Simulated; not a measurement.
## WS2/WSe2 (heterobilayer): converging the G0W0 gap

Wanted: a G0W0 gap for WS2/WSe2 (heterobilayer) that is converged in bands and cutoff, or an estimate of the limit.

Main program and level: unnamed code; G0W0 on PBE, plane waves, PAW.

## Step 1: The starting structure

The cell holds 6 atoms: 2 W, 2 S and 2 Se. Cell: a = 3.219 Å, b = 3.219 Å, c = 42.100 Å, α = 90.0°, β = 90.0°, γ = 120.0°. Regions: layer 1 (WS2), 3 atoms (1 W and 2 S); layer 2 (WSe2), 3 atoms (1 W and 2 Se). Vacuum lies along c.

Coordinates:

```cif
data_structure
_symmetry_space_group_name_H-M 'P 1'
_symmetry_Int_Tables_number 1
_cell_length_a 3.2187
_cell_length_b 3.2187
_cell_length_c 42.1000
_cell_angle_alpha 90.000
_cell_angle_beta 90.000
_cell_angle_gamma 120.000
_cell_volume 377.72
loop_
_atom_site_label
_atom_site_type_symbol
_atom_site_fract_x
_atom_site_fract_y
_atom_site_fract_z
_atom_site_occupancy
W1 W 0.33333 0.66667 0.42460 1
S2 S 0.66667 0.33333 0.46146 1
S3 S 0.66667 0.33333 0.38767 1
W4 W 0.66667 0.33333 0.57172 1
Se5 Se 0.00000 0.00000 0.61233 1
Se6 Se 0.00000 0.00000 0.53115 1
```

The structure was relaxed with PBE-D3(BJ). The runs that relaxed it are not among those shown. Spin-orbit coupling is left out unless a step names it. The default PAW set here is soft_2. Its files were made with PBE. The Coulomb interaction is cut off across the vacuum.

## Step 2: 303 empty bands, screening to 50 eV

G0W0 replaces the xc potential by the self-energy, built once from these orbitals. Only a window of levels is corrected, while the sums run over the empty bands that the input names.

File input.yaml:

```yaml
crystal:
  lattice:
    - [3.2186971181, 0.0, 0.0]
    - [-1.6093485591, 2.7874734714, 0.0]
    - [0.0, 0.0, 42.1]
  atoms:
    - { symbol: W, position: [0.3333333333, 0.6666666667, 0.424600387] }
    - { symbol: S, position: [0.6666666667, 0.3333333333, 0.4614592014] }
    - { symbol: S, position: [0.6666666667, 0.3333333333, 0.3876700967] }
    - { symbol: W, position: [0.6666666667, 0.3333333333, 0.571715632] }
    - { symbol: Se, position: [0.0, 0.0, 0.6123299033] }
    - { symbol: Se, position: [0.0, 0.0, 0.5311489158] }
  periodic: [true, true, false]
kpoints:
  mp_grid: { grid: [9, 9, 1] }
hamiltonian:
  xc: pbe
scf:
  occupations: { method: fixed }
gw:
  n_empty_bands: 303
  ecut_chi: 50
  qp_bands: [v2, c2]
  qp_kpoints: band_edges
  screening: { model: contour_deformation }
```

Started as:

```console
$ dft run input.yaml --threads 3 --pin off --max-ram 92160MiB --backend cuda --events-out ev --progress --plain --runs-dir out --devices 1 --max-vram 13GiB  # rebuilt from the run's record
```

Numbers of over 12 decimals in the logs are rounded to 6 here.

The log of the run:

```text
GPUs: using 1 of 1 available (devices: 1).
Engine: dft, x86_64-unknown-linux-gnu
Pseudopotentials: kind: paw
Pseudopotential: W, paw, valence charge 14, recommended cutoff 420 eV (normal), W.paw
Pseudopotential: S, paw, valence charge 6, recommended cutoff 420 eV (normal), S.paw
Pseudopotential: Se, paw, valence charge 16, recommended cutoff 420 eV (normal), Se.paw
Functional definition: PBE
  parameter kappa = 0.804
  parameter beta = 0.066725
  exchange = pbe_x(kappa = kappa, mu = beta*pi^2/3)
  correlation = pbe_c(beta = beta)
device memory: the entry about to start is reckoned to put 4.4 GiB on a device that reports 38.8 GiB free (of which the cap on the GPU budget leaves the run 13.0 GiB)
GPU FFT provider: cuFFT
GPU libraries: cuBLAS 13.8.2, cuFFT 12.4.0, cuSOLVER 12.3.4
Crystal: 6 atoms, lattice volume = 377.723 Å³
Basis set: ecut = 420 eV, 7497 PW (Γ)
Bands: 44, of which v1, the nominal top of the filled ones, is band 36 counted from 1 (35 counted from 0)
Symmetry: 6 space group operations
Space group: P3m1 (ITA 156), of the structure as read, at distance tolerance 7.2e-5 Å
k-points: 12 of 81 (time reversal used)
Non-local potential: W, projectors of the file, l = 0: 3, l = 1: 2, l = 2: 2, l = 3: 1
Non-local potential: S, projectors of the file, l = 0: 2, l = 1: 2, l = 2: 2
Non-local potential: Se, projectors of the file, l = 0: 2, l = 1: 2, l = 2: 3, l = 3: 1
PAW form: soft (Blöchl's): semilocal exchange-correlation on the pseudo side does not see the compensation charge
PAW one-centre angular grid: W, 590 points (default); XC on 64 Gauss nodes
PAW one-centre angular grid: S, 110 points (default); XC on 64 Gauss nodes
PAW one-centre angular grid: Se, 590 points (default); XC on 64 Gauss nodes
Initial density: superposition of atomic densities (neutral atoms: chi_scale 0, normalization atom), corrected by the library's trained network
Initial wavefunctions: pseudopotential atomic-orbital guess
GPU buffer pool allocated for 165888 grid points (all kernels)
GPU transforms: local potential and band sums: pruned to the plane-wave sphere, on 24×24×288
Functional: x = pbe(κ = 0.804, μ = 0.219515), c = pbe(β = 0.066725)
SCF iter   1: F=—  HF=-33515.912903 eV  |F-HF|=—  |Δ(HF+E_count)|=         —  Δρ=2.83e-3  dr2=5.27e-2  ethr=1.77e-3  ⟨swp⟩=7.2  Hψ=2400  notcnv=0  defer=69
preconditioner: auto → Resta (q_TF=auto, 2.070 Å⁻¹)  ε∞=2.8  [insulator: Δε(μ)=1.036 eV  Ē_g=8.580 eV  n_scr=26 (ndim 8)  ℏωp=11.5 eV  f_vac=0.691  ε∞_Penn≈2.8  vacuum switching on, ρ_ref=5.3e-3 e/Å³]
SCF iter   2: F=—  HF=-33515.926030 eV  |F-HF|=—  |Δ(HF+E_count)|=   1.31e-2  Δρ=1.94e-3  dr2=7.62e-2  ethr=7.32e-5  ⟨swp⟩=4.4  Hψ=1316  notcnv=0  defer=71
SCF iter   3: F=—  HF=-33515.922211 eV  |F-HF|=—  |Δ(HF+E_count)|=   3.82e-3  Δρ=1.13e-3  dr2=6.69e-3  ethr=7.32e-5  ⟨swp⟩=3.1  Hψ=770  notcnv=0  defer=72
SCF iter   4: F=—  HF=-33515.924510 eV  |F-HF|=—  |Δ(HF+E_count)|=   2.30e-3  Δρ=5.14e-4  dr2=2.84e-3  ethr=9.29e-6  ⟨swp⟩=4.0  Hψ=909  notcnv=0  defer=72
SCF iter   5: F=—  HF=-33515.924517 eV  |F-HF|=—  |Δ(HF+E_count)|=   6.76e-6  Δρ=1.14e-4  dr2=7.58e-5  ethr=3.94e-6  ⟨swp⟩=2.7  Hψ=763  notcnv=0  defer=72
SCF iter   6: F=—  HF=-33515.924543 eV  |F-HF|=—  |Δ(HF+E_count)|=   2.62e-5  Δρ=6.28e-5  dr2=2.99e-5  ethr=1.05e-7  ⟨swp⟩=3.2  Hψ=1106  notcnv=0  defer=72
SCF iter   7: F=—  HF=-33515.924546 eV  |F-HF|=—  |Δ(HF+E_count)|=   2.28e-6  Δρ=2.77e-5  dr2=7.74e-6  ethr=4.16e-8  ⟨swp⟩=3.3  Hψ=969  notcnv=0  defer=72
SCF iter   8: F=—  HF=-33515.924547 eV  |F-HF|=—  |Δ(HF+E_count)|=   1.24e-6  Δρ=1.06e-5  dr2=1.12e-6  ethr=1.07e-8  ⟨swp⟩=3.1  Hψ=858  notcnv=0  defer=72
SCF iter   9: F=—  HF=-33515.924547 eV  |F-HF|=—  |Δ(HF+E_count)|=   1.06e-8  Δρ=7.12e-6  dr2=3.30e-7  ethr=1.56e-9  ⟨swp⟩=3.7  Hψ=1087  notcnv=0  defer=72
SCF iter  10: F=-33515.924547 eV  HF=-33515.924547 eV  |F-HF|=5.89e-9  |Δ(HF+E_count)|=   7.29e-8  Δρ=2.19e-6  dr2=3.38e-8  ethr=1.39e-10  ⟨swp⟩=17.8  Hψ=2904  notcnv=0
SCF 1 converged in 10 iterations: F = -33515.924547 eV  dr2 = 3.38e-8
  greatest PAW one-centre occupation: 1.000 electrons in one spin orbital (limit 2), on the Se atom at site 5 (counted from 0), in its partial waves of l = 2
device memory: the entry about to start is reckoned to put 5.4 GiB (of the 5.5 GiB reckoned in all, the device holds 0.1 GiB already) on a device that reports 39.1 GiB free (of which the cap on the GPU budget leaves the run 12.9 GiB)
NSCF: frozen V_eff on 12 k-points
the band table was solved once the SCF had ended and its energy, with any forces and stress, was formed, with the checks that follow a solve (3067 applications of the Hamiltonian). They found nothing against the state; the energy, forces and stress were not computed again (output.eigenvalues in the input reference)
device memory: the entry about to start is reckoned to put 6.4 GiB on a device that reports 39.2 GiB free (of which the cap on the GPU budget leaves the run 13.0 GiB)
NSCF: frozen V_eff on 12 k-points
G₀W₀ screening: q 1/12
[... further progress lines ...]
device memory: the entry about to start is reckoned to put 1.4 GiB on a device that reports 22.1 GiB free (of which the cap on the GPU budget leaves the run 13.0 GiB)
NSCF: frozen V_eff on 1 k-points
SCF converged after 10 iterations
Free energy (F): -33515.924547 eV
Harris-Foulkes:  -33515.924547 eV  (|F-HF|=5.89e-9)
Internal energy: -33515.924547 eV  (E = F + TS)
E sigma→0 (E₀):  -33515.924547 eV
Fermi energy:    -5.049577 eV
--- Per-component energies (eV) ---
  E_band       = -2279.209489
  E_kinetic    = 1356.210064
  E_local      = -360890.339289  (includes V_loc(G=0)·N_el)
  E_nonlocal   = -1132.661432
  E_hartree    = 179531.272475
  E_xc         = -938.880710
  E_vxc        = -852.067407  (∫ρ·V_xc dr)
  E_paw        = -22148.551409  (= ΣΔE_a)
  E_vpaw       = 177.176305  (= ΣTr[D̂ρ^β])
  E_aug_tail   = -0.001318  (compensation charges beyond the density's cutoff)
  E_ewald      = 170707.027073
  E_smearing   = -0.000000  (= −TS)
  E_closure    = 0.000000  (closes the sum)
  Σ components = -33515.924547   (vs F -33515.924547, Δ=0.00e0)
--- Band table (eV; the first three rows and the last of 12) ---
  k-point 0: bands = [... 32 lower, -6.0510, -6.0510, -5.8586, -5.0496, -2.8997, -2.8997, -2.6969, -2.6969, ... 4 higher]
  k-point 1: bands = [... 32 lower, -6.3777, -6.1666, -5.8801, -5.3311, -3.0333, -2.9608, -2.8709, -2.5492, ... 4 higher]
  k-point 2: bands = [... 32 lower, -6.6624, -6.5375, -6.2760, -6.0108, -3.4472, -3.1577, -3.0286, -2.6433, ... 4 higher]
  k-point 11: bands = [... 32 lower, -7.8748, -7.6752, -5.6907, -5.0818, -4.0348, -3.1139, -2.5174, -2.3533, ... 4 higher]
--- G₀W₀: contour deformation, 7 samples at zero and on the imaginary axis and 2 off it, 81 q-points, 303 empty bands' worth ---
  eigenvalues of the whole cell's RPA ε∞ on this k-mesh (on a slab, of 1 + 4πα/V) = 1.2505, 5.1298, 5.1298; static W/v taken at q = 0 is 0.367721
  bands read: the sum over 339 bands ends inside a degenerate multiplet in 1 slot, whose members it reads at an even weight; the widest, k=0: bands 339 to 340 (counted from 1) at 1/2 each
  gw.qp_kpoints: band_edges: 9 of 12 stored k-points solved, in 1 pass; an edge of the gap read off the rows below is read off those points alone
    valence top: of the k-points left out ik 7 came nearest to being solved in a further pass, in band 36 (counted from 1, as in the quasiparticle table): it holds the edge there only if its correction is more favourable than any solved in that band by at least 0.655 eV; those differ by 0.198 eV
    conduction bottom: of the k-points left out ik 2 came nearest to being solved in a further pass, in band 37 (counted from 1, as in the quasiparticle table): it holds the edge there only if its correction is more favourable than any solved in that band by at least 0.469 eV; those differ by 0.204 eV
    ik  band        ε_KS         Σx   Σc(E_QP)       V_xc       Z   E_QP_lin       E_QP  E_QP is
     0    35     -5.8586   -18.1753     1.2111   -16.9425  0.7432    -5.8803    -5.8803  root
     0    36     -5.0496   -19.1007     0.8907   -18.3270  0.7514    -4.9327    -4.9324  root
     0    37     -2.8997   -13.6458    -3.7680   -18.2345  0.7474    -2.0610    -2.0790  root
     0    38     -2.8997   -13.6458    -3.7680   -18.2345  0.7474    -2.0610    -2.0790  root
     1    35     -5.8801   -18.4456     1.2474   -17.1926  0.7432    -5.8858    -5.8858  root
     1    36     -5.3311   -19.1164     1.0531   -18.1613  0.7501    -5.2333    -5.2331  root
     1    37     -3.0333   -13.3623    -3.6404   -17.7515  0.7439    -2.2689    -2.2845  root
     1    38     -2.9608   -13.7905    -3.7440   -18.3106  0.7481    -2.1686    -2.1848  root
     3    35     -6.4398   -18.4538     1.6150   -16.8054  0.7353    -6.4733    -6.4733  root
     3    36     -6.0307   -18.9817     1.8977   -17.0354  0.7521    -6.0793    -6.0793  root
     3    37     -3.2153   -15.2938    -3.8465   -19.9231  0.7372    -2.4149    -2.4324  root
     3    38     -3.2117   -13.8140    -3.6967   -18.1691  0.7463    -2.5423    -2.5534  root
     4    35     -6.2421   -17.9020     1.6754   -16.1130  0.7473    -6.3560    -6.3557  root
     4    36     -5.7897   -18.3843     1.8961   -16.4078  0.7587    -5.8703    -5.8701  root
     4    37     -3.0350   -16.3438    -4.1724   -21.3308  0.7308    -2.1995    -2.2205  root
     4    38     -2.6586   -15.1262    -4.2278   -20.0914  0.7273    -1.9008    -1.9211  root
     6    35     -6.5253   -18.9704     1.7863   -17.1461  0.7418    -6.5634    -6.5634  root
     6    36     -5.8897   -19.3235     1.5013   -17.8552  0.7440    -5.8567    -5.8567  root
     6    37     -3.6476   -13.4083    -3.3350   -17.3674  0.7543    -3.0152    -3.0235  root
     6    38     -3.3402   -13.9358    -3.5515   -18.1758  0.7484    -2.6404    -2.6519  root
     8    35     -6.2636   -18.5647     1.4023   -17.1573  0.7460    -6.2687    -6.2687  root
     8    36     -5.5483   -18.0639     1.3604   -16.6621  0.7536    -5.5897    -5.5897  root
     8    37     -3.1034   -16.3150    -3.9732   -21.0787  0.7320    -2.2937    -2.3130  root
     8    38     -2.5179   -15.7127    -4.1293   -20.5766  0.7291    -1.7653    -1.7833  root
[...]
10    35     -6.0690   -18.8336     1.0163   -17.8840  0.7447    -6.0025    -6.0023  root
    10    36     -5.4025   -18.3051     0.9974   -17.3354  0.7488    -5.3749    -5.3748  root
    10    37     -3.4903   -15.8665    -3.5172   -20.1310  0.7409    -2.7284    -2.7429  root
    10    38     -2.8627   -15.1430    -3.6290   -19.4563  0.7442    -2.1658    -2.1785  root
    11    35     -5.6907   -18.8602     0.6683   -18.2948  0.7482    -5.5879    -5.5877  root
    11    36     -5.0818   -18.3627     0.7364   -17.6795  0.7502    -5.0286    -5.0286  root
    11    37     -4.0348   -15.7805    -3.1881   -19.7042  0.7488    -3.2878    -3.2992  root
    11    38     -3.1139   -15.7521    -3.4999   -19.9700  0.7462    -2.3840    -2.3958  root
```

The job ended after 81 s (1 × NVIDIA H100 80GB HBM3 (shared by 6 runs) with 3 threads of AMD EPYC 7R13 (Zen 3), shared host; peak memory 2 GiB).

In the SCF lines HF is the Harris–Foulkes energy and dr2 the Hartree energy of the density residual, in eV; the loop may stop once dr2 is under the threshold and the program's other checks hold. Hψ counts applications of the Hamiltonian.

Numbers from this step:

```yaml
bands_summed: 339
plane_waves_in_the_screening_matrix: 283
q_points_in_the_mesh: 81
g0w0_gap_on_the_mesh: 1.633 eV
k_of_the_valence_top: 0, 0, 0
k_of_the_conduction_bottom: 0.3333, 0.3333, 0
starting_gap_on_the_mesh: 1.015 eV
z_at_the_valence_top: 0.7514
z_at_the_conduction_bottom: 0.7488
least_direct_g0w0_gap_on_the_computed_points: 1.729 eV
```

The gap on the mesh goes from 1.01 eV to 1.63 eV, a correction of +0.62 eV. Between the two edge states, bare exchange in place of the xc potential would open the gap by 4.70 eV, and correlation takes back 4.08 eV.

## Step 3: 732 empty bands, screening to 90 eV

Another rung: the empty bands reach about as high as the screening cutoff, so the two stay in balance.

input.yaml, as its differences from that of step 2:

```diff
@@ -19,5 +19,6 @@
   occupations: { method: fixed }
+  convergence: { dr2_threshold: 1.0e-10 }
 gw:
-  n_empty_bands: 303
-  ecut_chi: 50
+  n_empty_bands: 732
+  ecut_chi: 90.0
   qp_bands: [v2, c2]
```

The log of the run:

```text
GPUs: using 1 of 1 available (devices: 1).
[...]
GPU FFT provider: cuFFT
GPU libraries: cuBLAS 13.8.2, cuFFT 12.4.0, cuSOLVER 12.3.4
Crystal: 6 atoms, lattice volume = 377.723 Å³
Basis set: ecut = 420 eV, 7497 PW (Γ)
Bands: 44, of which v1, the nominal top of the filled ones, is band 36 counted from 1 (35 counted from 0)
[... 1 set-up line as in the run before ...]
[...]
k-points: 12 of 81 (time reversal used)
[...]
GPU buffer pool allocated for 165888 grid points (all kernels)
[...]
SCF iter   1: F=—  HF=-33515.912903 eV  |F-HF|=—  |Δ(HF+E_count)|=         —  Δρ=2.83e-3  dr2=5.27e-2  ethr=1.77e-3  ⟨swp⟩=7.2  Hψ=2400  notcnv=0  defer=69
[...]
SCF iter  14: F=-33515.924547 eV  HF=-33515.924547 eV  |F-HF|=3.49e-10  |Δ(HF+E_count)|=  8.73e-11  Δρ=7.31e-8  dr2=4.44e-11  ethr=1.00e-12  ⟨swp⟩=17.8  Hψ=2766  notcnv=0
SCF 1 converged in 14 iterations: F = -33515.924547 eV  dr2 = 4.44e-11
[...]
NSCF: frozen V_eff on 12 k-points
[...]
G₀W₀ screening: q 1/12
[... further progress lines ...]
[...]
SCF converged after 14 iterations
Free energy (F): -33515.924547 eV
[...]
Internal energy: -33515.924547 eV  (E = F + TS)
E sigma→0 (E₀):  -33515.924547 eV
Fermi energy:    -5.049129 eV
[...]
--- Band table (eV; the first three rows and the last of 12) ---
  k-point 0: bands = [... 32 lower, -6.0505, -6.0505, -5.8582, -5.0491, -2.8992, -2.8992, -2.6964, -2.6964, ... 4 higher]
  k-point 1: bands = [... 32 lower, -6.3773, -6.1662, -5.8797, -5.3307, -3.0329, -2.9604, -2.8705, -2.5487, ... 4 higher]
  k-point 2: bands = [... 32 lower, -6.6619, -6.5370, -6.2756, -6.0103, -3.4467, -3.1573, -3.0281, -2.6429, ... 4 higher]
  k-point 11: bands = [... 32 lower, -7.8743, -7.6748, -5.6903, -5.0813, -4.0344, -3.1134, -2.5170, -2.3529, ... 4 higher]
[...]
0    35     -5.8582   -18.1753     0.9508   -16.9425  0.7379    -6.1418    -6.1402  root
     0    36     -5.0491   -19.1007     0.5755   -18.3270  0.7451    -5.2479    -5.2473  root
     0    37     -2.8992   -13.6458    -4.0549   -18.2345  0.7418    -2.3584    -2.3655  root
     0    38     -2.8992   -13.6458    -4.0549   -18.2345  0.7418    -2.3584    -2.3655  root
     1    35     -5.8797   -18.4456     0.9795   -17.1925  0.7378    -6.1549    -6.1532  root
     1    36     -5.3307   -19.1164     0.7435   -18.1612  0.7441    -5.5431    -5.5423  root
     1    37     -3.0329   -13.3622    -3.9161   -17.7514  0.7380    -2.5543    -2.5599  root
     1    38     -2.9604   -13.7905    -4.0288   -18.3106  0.7422    -2.4633    -2.4691  root
[...]
11    35     -5.6903   -18.8602     0.3837   -18.2948  0.7427    -5.8725    -5.8720  root
    11    36     -5.0813   -18.3627     0.4559   -17.6795  0.7453    -5.3094    -5.3086  root
    11    37     -4.0344   -15.7805    -3.4850   -19.7042  0.7421    -3.5921    -3.5957  root
    11    38     -3.1134   -15.7520    -3.8047   -19.9700  0.7395    -2.6966    -2.7001  root
```

Elapsed: 3 min, on 1 × NVIDIA H100 80GB HBM3 (shared by 6 runs) with 3 threads; peak memory 3.7 GiB.

Numbers from this step:

```yaml
bands_summed: 768
plane_waves_in_the_screening_matrix: 791
q_points_in_the_mesh: 81
g0w0_gap_on_the_mesh: 1.652 eV
k_of_the_valence_top: 0, 0, 0
k_of_the_conduction_bottom: 0.3333, 0.3333, 0
starting_gap_on_the_mesh: 1.015 eV
z_at_the_valence_top: 0.7451
z_at_the_conduction_bottom: 0.7421
least_direct_g0w0_gap_on_the_computed_points: 1.713 eV
```

Against the run with 9×9×1 mesh, 303 empty bands, screening to 50 eV, the gap moves by +0.018 eV.

## Step 4: Side by side

Times are wall times on 1 × NVIDIA H100 80GB HBM3 (shared by 6 runs) with 3 threads of AMD EPYC 7R13 (Zen 3), shared host, good to a factor of about two.

| mesh | files | frequency | bands summed | cutoff (eV) | start (eV) | G0W0 (eV) | time | host memory (GiB) |
| --- | --- | --- | --- | --- | --- | --- | --- | --- |
| 9×9×1 | default PAW | contour deformation | 339 | 50 | 1.015 | 1.633 | 81 s | 2.0 |
| 9×9×1 | default PAW | contour deformation | 768 | 90 | 1.015 | 1.652 | 3 min | 3.7 |

The parts of the quasiparticle energy at the two band edges (eV; QP = start + Σx + Σc − Vxc):

| run | edge | start | Σx | Σc | Vxc | Z | QP |
| --- | --- | --- | --- | --- | --- | --- | --- |
| 339 bands | valence top | -5.05 | -19.10 | 0.89 | -18.33 | 0.75 | -4.93 |
| 339 bands | conduction bottom | -4.03 | -15.78 | -3.19 | -19.70 | 0.75 | -3.30 |
| 768 bands | valence top | -5.05 | -19.10 | 0.58 | -18.33 | 0.75 | -5.25 |
| 768 bands | conduction bottom | -4.03 | -15.78 | -3.48 | -19.70 | 0.74 | -3.60 |

## Step 5: What came out

```yaml
339_bands_50_ev: 1.633 eV
768_bands_90_ev: 1.652 eV
estimated_limit_in_bands_and_cutoff: 1.67 eV
mesh_and_start: 9×9×1, PBE
```

What this shows: A line in one over the bands through the two rungs gives 1.67 eV, +0.01 eV from the top rung; with two points alone it is an unchecked estimate. The rungs stand 0.03 eV (339 bands) and 0.01 eV (768 bands) from it. From 339 to 768 bands the gap moves by +0.02 eV while the time grows 2.3-fold. Σc changes by −0.32 eV at the valence top and −0.30 eV at the conduction bottom, so the levels themselves move more than the gap between them. The mesh in the plane is coarse for a sheet; gap and any exciton binding can still move on denser ones. The many-body steps are scalar-relativistic: spin-orbit coupling is not in them.

[Paths, hosts, dates, memory and timing lines, banners, echoed tables and standing remarks are left out of the program output.]

[Logs are printed without paths, hosts, clocks, repeated set-up lines and the standing remarks that a program may print on its own settings, such as how far it seeks lower states.]

[Runs of the session that timed out or met a known fault of the program may be left out.]

[Cells called generated may have been cut or substituted from an entry of the Crystallography Open Database or the Materials Project.]

[Hosts, paths, dates, database ids (printed as entryN), source tags and the programs' standing remarks are cut or masked in the printed files.]
